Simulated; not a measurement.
Records of electronic-structure calculations.

### Be2H3I (built on the sites of a database entry of Sr2H3I): phonons and vibrational spectra

Symmetry: P-3m1, No. 164, trigonal system. The conventional cell has a = 3.454 Å, b = 3.454 Å, c = 5.643 Å, α = 90.00°, β = 90.00°, γ = 120.00°. Be has 7 H at 1.46 to 2.11 Å and 3 Be at 2.44 Å and 3 I at 2.91 Å nearest. H has 6 Be at 2.11 Å and 6 H at 2.13 Å nearest. Nearest to H lie 1 Be at 1.46 Å. Nearest to I lie 8 H at 2.82 to 2.87 Å and 6 Be at 2.91 Å. Farther neighbours and most contacts between anions are not listed.

```xyz
6
Lattice="3.4536 0.0000 0.0000 -1.7268 2.9909 0.0000 0.0000 0.0000 5.6432" Properties=species:S:1:pos:R:3 pbc="T T T"
Be    1.7268    0.9970    3.5217
Be    0.0000    1.9940    2.1215
H     0.0000    0.0000    2.8216
H     1.7268    0.9970    2.0642
H     0.0000    1.9940    3.5789
I     0.0000    0.0000    0.0000
```

```
method                                                  : DFT PBEsol, scalar-relativistic, plane waves, PAW
program                                                 : unnamed code
settings of one run                                     : cutoff 420 eV, 12×12×6 k-mesh, 3×3×2 q-mesh, Methfessel-Paxton occupations, smearing width 0.15 eV
cost                                                    : 5 runs, 12 min in all on 4 threads of Arm Neoverse V1, shared host (the runs of this entry)
notes                                                   : The structure was built from a prototype and need not be the compound’s stable phase. The program’s warnings: phonon interpolation lacks quadrupole term and vibrations at or below zero. With no gap, or one that is small against the smearing, the frequencies hang on the k mesh and the smearing, most of all near Kohn anomalies. Spin-orbit coupling is left out, which can matter for the heavy elements here. The starting cell was built on a prototype and not taken from a measurement, so the phase need not exist. These are harmonic frequencies at zero temperature: anharmonic shifts, linewidths and thermal expansion are left out.
space group after relaxation (within 0.01 Å)            : P-3m1
volume per atom                                         : 9.72 Å³
electronic character                                    : no gap on this mesh
highest optical mode at the zone centre (no LO-TO term) : 1569 cm⁻¹
lowest optical zone-centre mode                         : -1040 cm⁻¹
lowest mode on the q mesh (acoustic modes at Γ apart)   : -1040 cm⁻¹
highest frequency on the path or at a solved wavevector : 1602 cm⁻¹
imaginary modes on the 3×3×2 q mesh                     : yes
```

Modes are clearly imaginary (beyond 10i cm⁻¹) at 6 of the 6 irreducible wavevectors, most at Γ (1040.4i cm⁻¹), so this structure is not a minimum of the energy. The optical modes at Γ span -1040 to 1569 cm⁻¹ (negative means imaginary).

[Logs are printed without paths, hosts, clocks, repeated set-up lines and the standing remarks that a program may print on its own settings, such as how far it seeks lower states.]

[Hosts, paths, dates, database ids (printed as entryN), source tags and the programs' standing remarks are cut or masked in the printed files.]
